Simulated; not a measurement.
**Structural relaxation of random alloy of the fcc Cu-Al line, x = 0.1875 (128 atoms)**

The cell holds 128 atoms: 104 Cu and 24 Al. Cell: a = 12.778 Å, b = 12.757 Å, c = 12.761 Å, α = 109.4°, β = 109.5°, γ = 109.6°. It derives from Cu (fcc Cu-Al) and Al. fcc Cu-Al: 128 atoms, 24 of 128 Cu sites given to Al at random, cell and internal coordinates interpolated linearly between the end members (Vegard's rule), displaced by a Gaussian of 0.02 Å. Lattice constants are starting values near those of PBE; then relaxed.

- method: Kohn-Sham DFT, PBE, PAW (set soft_2), plane waves (and 2 further levels or steps)
- program: unnamed code
- settings of one run: cutoff 420 eV, 2×2×2 k-mesh, Fermi-Dirac occupations, smearing width 0.1 eV, threads 5, repeats 1×1×1, PAW set soft 2
- cost: 6 runs, 2.8 min in all on 1 × NVIDIA H100 80GB HBM3 with 5 threads of AMD EPYC 7R13 (Zen 3), shared host (the runs of this entry)
- notes: 116 levels are partly filled, by over 2 % (on the run’s k-points), as in a metal. The host structure and its lattice constant were typed by rule, without a check against the phase diagram.
- energy change in the relaxation: -20 meV/atom
- r.m.s. displacement: 0.083 Å
- largest displacement: 0.187 Å
- free energy per atom: -5483.8391 eV/atom
- density: 7.54 g/cm³
- pressure: 0.007338 GPa
- r.m.s. force component: 0.00162 eV/Å
- wall time of the 6 DFT runs: 2.8 min

Relaxation lowers the energy by 20.0 meV/atom and moves atoms by 0.083 Å r.m.s.; the r.m.s. force component goes from 0.30 to 0.0016 eV/Å. Displacements are taken in the final cell, so they leave out its strain. By the final cutoffs no bond was broken or made. The cell shrank by 2.3 % in volume.

[Hosts, paths, dates, database ids (printed as entryN), source tags and the programs' standing remarks are cut or masked in the printed files.]
